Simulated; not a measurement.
**Ta2CS2 MXene monolayer in a perpendicular field**

Wanted: the out-of-plane response of the Ta2CS2 MXene monolayer. A positive field points along +c.

Main program and level: unnamed code; plane-wave DFT, PBE-D3(BJ), built-in PAW.

Most raw output is cut from this account.

### 1. Starting point

The cell holds 5 atoms: 2 S, 2 Ta and 1 C. Cell: a = 3.226 Å, b = 3.226 Å, c = 43.216 Å, α = 90.0°, β = 90.0°, γ = 120.0°. Vacuum lies along c.

### 2. Relaxation

The starting cell is a guess, so the in-plane lattice and the atoms are relaxed first, with the slab cut off from its images along the normal.

Input file input.yaml:

```yaml
crystal:
  lattice:
    - [3.22608, 0.0, 0.0]
    - [-1.61304, 2.7938672346, 0.0]
    - [0.0, 0.0, 43.2163980777]
  atoms:
    - { symbol: S, position: [0.3333333333, 0.6666666667, 0.4292352168] }
    - { symbol: Ta, position: [0.6666666667, 0.3333333333, 0.470545319] }
    - { symbol: C, position: [0.0, 0.0, 0.5] }
    - { symbol: Ta, position: [0.3333333333, 0.6666666667, 0.529454681] }
    - { symbol: S, position: [0.6666666667, 0.3333333333, 0.5707647832] }
  periodic: [true, true, false]
kpoints:
  mp_grid: { grid: [12, 12, 1] }
hamiltonian:
  xc: pbe
  dispersion: d3bj
scf:
  occupations: { method: fermi_dirac, width: 0.05 }
  convergence: { dr2_threshold: 1.0e-09 }
relax:
  f_tol: 0.004
  max_steps: 90
  cell: {}
output:
  write_potential: true
  write_density: true
  volumetric_format: npy
```

The run is started by

```
dft run input.yaml --threads 2 --pin off --max-ram 3072MiB --backend cpu --events-out ev --progress --plain --runs-dir out
```

It took 48 s on 2 threads of Arm Neoverse V2, shared host; peak memory 0.67 GiB; 95 s of CPU time.

Step by step:

```csv
step,energy less that of the first step (eV),largest force component (eV/Å),volume (Å³)
1,0.0000,1.9521,389.52
2,-0.4515,0.2724,388.71
3,-0.4739,0.3433,399.57
4,-0.4798,0.0283,397.02
5,-0.4798,0.0039,397.22
6*,-0.4809,0.0041,397.22
7,-0.4809,0.0004,397.22
8*,-0.4809,0.0004,397.22
```

Relaxation steps marked * repeat the geometry before them on a plane-wave basis chosen anew for their cell, so energy and pressure can jump there.

Forces are held to the 12 operations that the run works with; a distortion that breaks them can't arise in this run.

```csv
cell as run,before,after,change
a (Å),3.226,3.258,+1.0 %
b (Å),3.226,3.258,+1.0 %
```

The atoms that moved most (Å, along periodic axes as changes of fractional coordinates times the final cell, across vacuum about the mean position):

```csv
atom,dx,dy,dz,length
S1,0.000,0.000,0.246,0.246
S5,0.000,0.000,-0.246,0.246
Ta2,0.000,0.000,0.088,0.088
Ta4,0.000,0.000,-0.088,0.088
```

Final coordinates:

```cif
data_structure
_symmetry_space_group_name_H-M 'P 1'
_symmetry_Int_Tables_number 1
_cell_length_a 3.2578
_cell_length_b 3.2578
_cell_length_c 43.2164
_cell_angle_alpha 90.000
_cell_angle_beta 90.000
_cell_angle_gamma 120.000
_cell_volume 397.22
loop_
_atom_site_label
_atom_site_type_symbol
_atom_site_fract_x
_atom_site_fract_y
_atom_site_fract_z
_atom_site_occupancy
S1 S 0.33333 0.66667 0.43492 1
Ta2 Ta 0.66667 0.33333 0.47257 1
C3 C 0.00000 0.00000 0.50000 1
Ta4 Ta 0.33333 0.66667 0.52743 1
S5 S 0.66667 0.33333 0.56508 1
```

Numbers from this step:

| Item | Value |
| --- | --- |
| energy at zero smearing | -21925.9969 eV |

The lattice constant a goes from 3.226 to 3.258 Å.

### 3. Atoms held, field 0, start network

A sawtooth potential applies the field, turning back in the middle of the vacuum. With the dipole correction the typed value is the field outside the slab. The induced dipole is small, so the SCF threshold is tight.

The cell differs from the one that the last finished run ended in (c 43.216 → 23.625 Å).

Input file input.yaml:

```yaml
crystal:
  lattice:
    - [3.2578305023, 0.0, 0.0]
    - [-1.6289152511, 2.8213639762, 0.0]
    - [0.0, 0.0, 23.624642592]
  atoms:
    - { symbol: S, position: [0.3333333333, 0.6666666667, 0.3809581442] }
    - { symbol: Ta, position: [0.6666666667, 0.3333333333, 0.4498312045] }
    - { symbol: C, position: [0.0, 0.0, 0.5] }
    - { symbol: Ta, position: [0.3333333333, 0.6666666667, 0.5501687955] }
    - { symbol: S, position: [0.6666666667, 0.3333333333, 0.6190418558] }
kpoints:
  mp_grid: { grid: [18, 18, 1] }
  band_path:
    path: [[0, 0, 0], [0.5, 0, 0], [0.33333333, 0.33333333, 0], [0, 0, 0]]
    npoints: 16
hamiltonian:
  xc: pbe
  dispersion: d3bj
scf:
  occupations: { method: fermi_dirac, width: 0.02585 }
  convergence: { dr2_threshold: 1.0e-10 }
efield:
  axis: 3
  dipole_correction: true
  ramp_position: 0.97
  ramp_width: 0.06
  amplitude: 0
output:
  dos: { projected: true, e_range: [-6, 5] }
  write_potential: true
  write_density: true
  volumetric_format: npy
  elf: true
```

Wall time 17 s (2 threads); peak memory 0.55 GiB; 34 s of CPU time.

Numbers from this step:

* energy at zero smearing: -21926.0127 eV
* work function, upper face: 5.410 eV
* dipole along the normal: 1.10e-6 e·Å

Running mean over a fixed 2.5 Å (it still follows the layers) of the planar mean; the ramp of the sawtooth is left out. Electron's electrostatic potential energy less the Fermi level against z:

```csv
z (Å),electron's electrostatic potential energy less the Fermi level (eV)
3,5.41
4,5.41
5,5.41
6,5.39
7,4.82
8,0.580
9,-4.64
10,-10.7
11,-11.9
12,-12.7
13,-11.4
14,-9.35
15,-2.42
16,2.50
17,5.24
18,5.40
19,5.41
20,5.41
```

The density of states has structure finer than the step of the table below, so its rows give means over 0.25 eV, whole bins alone (the curve runs from -6 to 1.83 eV). Peaks (eV: height): -5.610: 8.35, -4.870: 9.93, -4.680: 11.6, -4.540: 5.84, -4.460: 6.01, -3.350: 5.81, -2.470: 7.30.

The density of states by energy, zero at the Fermi level; means over each step:

```csv
energy (eV),density of states (states/eV a cell)
-5.75,2.79
-5.50,4.26
-5.25,0.739
-5.00,3.06
-4.75,8.53
-4.50,5.06
-4.25,2.55
-4.00,4.29
-3.75,3.16
-3.50,3.49
-3.25,3.66
-3.00,3.49
-2.75,3.75
-2.50,5.48
-2.25,4.20
-2.00,2.21
-1.75,1.26
-1.50,2.01
-1.25,1.47
-1.00,1.36
-0.75,1.37
-0.50,1.58
-0.25,0.674
0.00,1.10
0.25,1.69
0.50,1.36
0.75,1.19
1.00,1.33
1.25,1.16
1.50,1.32
```

Projected DOS per atom over height of the atomic layer and energy from the Fermi level. Layers: S Ta C Ta S from below.

Values in states/eV, 22 rows by 5 columns, each cell a mean:
```
0.11 0.73 0.18 0.73 0.11
0.11 0.43 0.06 0.43 0.11
0.14 0.45 0.08 0.45 0.14
0.17 0.43 0.08 0.43 0.17
0.26 0.44 0.13 0.44 0.26
0.14 0.22 0.09 0.22 0.14
0.23 0.42 0.12 0.42 0.23
0.25 0.36 0.12 0.36 0.25
0.34 0.30 0.16 0.30 0.34
0.51 0.24 0.20 0.24 0.51
0.60 0.31 0.13 0.31 0.60
1.42 0.64 0.27 0.64 1.42
1.54 0.59 0.31 0.59 1.54
1.12 0.47 0.23 0.47 1.12
1.12 0.56 0.27 0.56 1.12
0.88 0.49 0.26 0.49 0.88
0.82 0.72 0.48 0.72 0.82
0.68 0.82 1.13 0.82 0.68
1.29 1.54 2.36 1.54 1.29
0.27 0.23 0.21 0.23 0.27
0.72 0.69 0.92 0.69 0.72
0.25 0.33 0.48 0.33 0.25
```
Columns: height of the atomic layer (Å) from 9 to 14.6 (not evenly spaced); rows upwards: energy from the Fermi level (eV) from -5.96 to 1.78.

Electronic bands along the path, in eV, zero at the Fermi level:

```csv
point,band 18,band 19,band 20,band 21,band 22,band 23,band 24,band 25
Γ,-2.13,-0.66,-0.66,-0.19,-0.19,-0.08,1.89,1.89
halfway,-2.38,-2.10,-1.64,-1.62,0.99,1.33,1.89,2.77
M,-2.52,-2.47,-2.20,-1.53,1.66,2.56,3.09,3.30
halfway,-3.33,-3.13,-2.74,-0.71,1.95,2.21,2.45,3.53
K,-3.75,-3.45,-3.45,0.95,0.95,0.98,3.11,3.11
halfway,-2.94,-2.37,-2.31,-0.39,-0.13,2.16,2.43,2.92
Γ,-2.13,-0.66,-0.66,-0.19,-0.19,-0.08,1.89,1.89
```

Valence density in the ca plane at fractional y = 0.333, with atoms of Ta and S within 0.2 Å of it. It is the smooth field of the valence electrons, not physical close to the nuclei.

Values in e/Å³, 5 rows by 16 columns, each cell a mean:
```
0.0 0.0 0.0 0.0 0.0 0.0 0.1 0.2 1.6 1.6 0.3 0.3 0.8 0.7 0.1 0.0
0.0 0.0 0.0 0.0 0.0 0.0 0.0 0.2 3.1 3.1 0.2 0.3 0.8 0.8 0.1 0.0
0.0 0.0 0.0 0.0 0.0 0.0 0.1 0.3 1.7 1.7 0.3 0.3 0.8 0.7 0.1 0.0
0.0 0.0 0.0 0.0 0.0 0.0 0.2 0.5 0.3 0.4 0.5 0.5 0.3 0.2 0.0 0.0
0.0 0.0 0.0 0.0 0.0 0.0 0.2 0.5 0.3 0.4 0.5 0.5 0.3 0.2 0.0 0.0
```
Columns run along c (16.0 Å, from fractional 0.08 to 0.75 of the cell), rows up along a (3.3 Å). Atoms in or near the plane, at fractional coordinates: Ta at (0.45, 0.67), S at (0.62, 0.67).

Electrostatic potential energy in the ca plane at fractional y = 0.333, with atoms of Ta and S within 0.2 Å of it. With pseudopotentials it is smooth inside the atoms' cores, unlike the true potential.

Ten even steps from '0' (-38 eV) to '9' (7 eV), each cell a mean:
```
99999999999999999999886322578877776457999999
99999999999999999999973000158888861003899999
99999999999999999999872000058888850211799999
99999999999999999999974000168888862003899999
99999999999999999999886423578877776557999999
99999999999999999988788777888755678899999999
99999999999999999987778888887654578999999999
99999999999999999998888777788765678889999999
```
Columns run along c (16.0 Å, from fractional 0.08 to 0.75 of the cell; values clipped at the 3rd and 97th percentile), rows up along a (3.3 Å). Atoms in or near the plane, at fractional coordinates: Ta at (0.45, 0.67), S at (0.62, 0.67).

ELF in the ca plane at fractional y = 0.333, with atoms of Ta and S within 0.2 Å of it. It is the smooth field of the valence electrons, not physical close to the nuclei.

Values, 5 rows by 16 columns, each cell a mean:
```
0.00 0.00 0.00 0.00 0.00 0.02 0.20 0.39 0.44 0.43 0.31 0.25 0.73 0.82 0.61 0.09
0.00 0.00 0.00 0.00 0.00 0.00 0.04 0.13 0.48 0.49 0.21 0.36 0.50 0.62 0.78 0.17
0.00 0.00 0.00 0.00 0.00 0.02 0.20 0.38 0.45 0.45 0.30 0.26 0.73 0.82 0.62 0.09
0.00 0.00 0.00 0.00 0.01 0.15 0.61 0.73 0.33 0.38 0.44 0.22 0.37 0.38 0.12 0.01
0.00 0.00 0.00 0.00 0.01 0.15 0.63 0.74 0.34 0.39 0.44 0.21 0.35 0.35 0.10 0.01
```
Columns run along c (16.0 Å, from fractional 0.08 to 0.75 of the cell), rows up along a (3.3 Å). Atoms in or near the plane, at fractional coordinates: Ta at (0.45, 0.67), S at (0.62, 0.67).

The work function of the upper face is 5.41 eV.

### 4. Atoms held, field 0.1 V/Å

input.yaml: that of step 3 with these lines changed.

```diff
@@ -25,7 +25,6 @@
   dipole_correction: true
-  ramp_position: 0.97
-  ramp_width: 0.06
-  amplitude: 0
+  ramp_position: 0.9471
+  ramp_width: 0.1058
+  amplitude: 0.1
 output:
-  dos: { projected: true, e_range: [-6, 5] }
   write_potential: true
@@ -33,2 +32 @@
   volumetric_format: npy
-  elf: true
```

Wall time 19 s (2 threads); peak memory 0.53 GiB.

The dipole is 0.0380 e·Å.

### 5. Atoms held, field -0.1 V/Å

input.yaml: that of step 4 with these lines changed.

```diff
@@ -27,3 +27,3 @@
   ramp_width: 0.1058
-  amplitude: 0.1
+  amplitude: -0.1
 output:
```

Wall time 18 s (2 threads); peak memory 0.53 GiB.

The dipole is -0.0380 e·Å.

### 6. Response, atoms held

This step: plane-wave DFT, PBE-D3(BJ), built-in PAW; response to a field along the normal, atoms held.

The dipoles give the slope, and the difference of two potentials shows where the field is screened.

Numbers from this step:

- equivalent conductor thickness p/(ε₀AE): 7.482 Å
- distance between the outer atoms: 5.625 Å

Dipole of the cell against applied field:

```csv
applied field (V/Å),dipole of the cell (e·Å)
-0.1000,-0.0380
0.0000,1.1e-6
0.1000,0.0380
```

Local field over the applied field, running mean. From the potentials at -0.1 and 0.1 V/Å; running mean over 2.5 Å. Table of local field over applied field by z:

```csv
z (Å),local field over applied field
4.13,1.000
4.58,0.999
5.02,0.997
5.32,0.995
5.76,0.985
6.20,0.962
6.64,0.909
7.09,0.809
7.38,0.718
7.83,0.565
8.27,0.404
8.71,0.253
9.15,0.139
9.60,0.0740
9.89,0.0523
10.34,0.0367
10.78,0.0337
11.22,0.0362
11.66,0.0336
11.96,0.0336
12.40,0.0362
12.85,0.0337
13.29,0.0367
13.73,0.0523
14.03,0.0740
14.47,0.139
14.91,0.253
15.36,0.404
15.80,0.565
16.24,0.718
16.54,0.809
16.98,0.909
17.42,0.962
17.87,0.985
18.31,0.995
18.60,0.997
19.05,0.999
19.49,1.000
```

Electrons, planar mean, per unit field. Induced electron density against z:

```csv
z (Å),induced electron density (e/Å³ per V/Å)
4.5,3.0e-6
5.0,1.0e-5
5.5,3.4e-5
6.0,1.1e-4
6.5,3.3e-4
7.0,9.2e-4
7.5,0.00224
8.0,0.00367
8.5,0.00232
9.0,9.4e-4
9.5,4.5e-4
10.0,-6.9e-4
10.5,2.2e-4
11.0,1.7e-4
11.5,1.1e-4
12.0,-6.1e-5
12.5,-9.5e-5
13.0,-4.9e-4
13.5,6.7e-4
14.0,-7.7e-5
14.5,-1.0e-3
15.0,-0.00169
15.5,-0.00371
16.0,-0.00267
16.5,-0.00117
17.0,-4.3e-4
17.5,-1.5e-4
18.0,-4.6e-5
18.5,-1.4e-5
19.0,-4.1e-6
```

By hand: between -0.1 and 0.1 V/Å the dipole changes by 0.07601 e·Å, a slope of 0.3800 e·Å²/V. A perfect conductor of thickness t has p = ε₀AEt, so t = 180.95 × 0.3800 / 9.192 = 7.48 Å (e/ε₀ = 180.95 V·Å, A in Å²).

The induced dipole is that of a conductor 7.48 Å thick.

### 7. What came out

| Property | Result |
| --- | --- |
| gap without field | none |
| work function, upper face | 5.41 eV |
| equivalent conductor thickness, atoms held | 7.48 Å |

What this shows: The induced dipole equals that of a perfect conductor 7.48 Å thick, while the outer atoms lie 5.62 Å apart. There is no gap over 0.03 eV, with or without the field. The main runs have no spin polarisation; a magnetic state could lie lower and would change these results. Spin-orbit coupling is left out, which matters for the bands of elements this heavy. The MXene's terminations sit over the metal atoms of its far layer; the site over carbon or nitrogen, which some compounds prefer, was not run.

[Logs are printed without paths, hosts, clocks, repeated set-up lines and the standing remarks that a program may print on its own settings, such as how far it seeks lower states.]

[Hosts, paths, dates, database ids (printed as entryN), source tags and the programs' standing remarks are cut or masked in the printed files.]

[Maps of the electrostatic potential energy from the program leave out the sawtooth potential of an applied field or a dipole correction, so their vacuum need not be flat; planar profiles and work functions include it.]

[The density of states shown here was stored with 400 of the rows of the run's finer table, so its peaks can read low, often by over a quarter, or be missed, and its means over a window can be off by a tenth or more.]
